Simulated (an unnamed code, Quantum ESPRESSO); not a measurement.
# In2S2, 1 layer: the gap on the mesh at a withheld member of a series

How the rows were computed: Quantum ESPRESSO 7.5, PBE, SG15 norm-conserving. Cell and atoms are relaxed under PBE (GBRV files) and held. Screened hybrids with norm-conserving files, screening 0.106 per bohr, fixed occupations, a 9×9×1 mesh with exchange on 3×3×1 q points. Levels count from the potential in the middle of the vacuum. The series steps the share of short-range exact exchange (0.25 is HSE06, 0 is PBE).

| share of short-range exact exchange | gap on the mesh (eV) |
| --- | --- |
| 0 | 1.679 |
| 0.1 | 1.991 |
| 0.15 | 2.154 |
| 0.2 | 2.319 |
| 0.25 | 2.485 |
| 0.3 | 2.656 |

To predict: What is the gap on the mesh at 0.4?

**Fit.** The rows at 0.25 and 0.3 give a slope of (2.656 − (2.485))/(0.3 − (0.25)) = 3.42, so a straight line gives 2.998 eV. A parabola through these and the row at 0.2 gives 3.013 eV.

**The withheld run.** 3.008 eV. The line misses by −0.010 and the parabola by +0.005 eV. Both misses are under 5 % of the step from the nearer row.

Caveats: Gaps are those of the mesh; no spin-orbit coupling; the q mesh was not tested; the geometry stays that of PBE.

Wall times in the study that this comes from, which may hold more runs than are used here (InS, 4 atoms), all on 4 MPI ranks of Arm Neoverse V1, shared host:

| program | run | level | k-mesh | cutoff | runs | wall time |
| --- | --- | --- | --- | --- | --- | --- |
| Quantum ESPRESSO's pw.x | SCF | PBE | 9×9×1 | 60 Ry | 1 | 24 s |
| Quantum ESPRESSO's pp.x | post-processing | PBE | – | – | 1 | 0.8 s |
| Quantum ESPRESSO's pw.x | SCF | screened hybrid | 9×9×1 | 60 Ry | 5 | 1.9 to 3.8 min each |
| Quantum ESPRESSO's pp.x | post-processing | screened hybrid | – | – | 5 | 0.82 to 0.84 s each |
| Quantum ESPRESSO's pw.x | SCF | HSE06 | 9×9×1 | 60 Ry | 1 | 3.3 min |
| Quantum ESPRESSO's pp.x | post-processing | HSE06 | – | – | 1 | 0.84 s |

Each time is that of one step. Some steps read the files of earlier runs, which need not all be listed here.
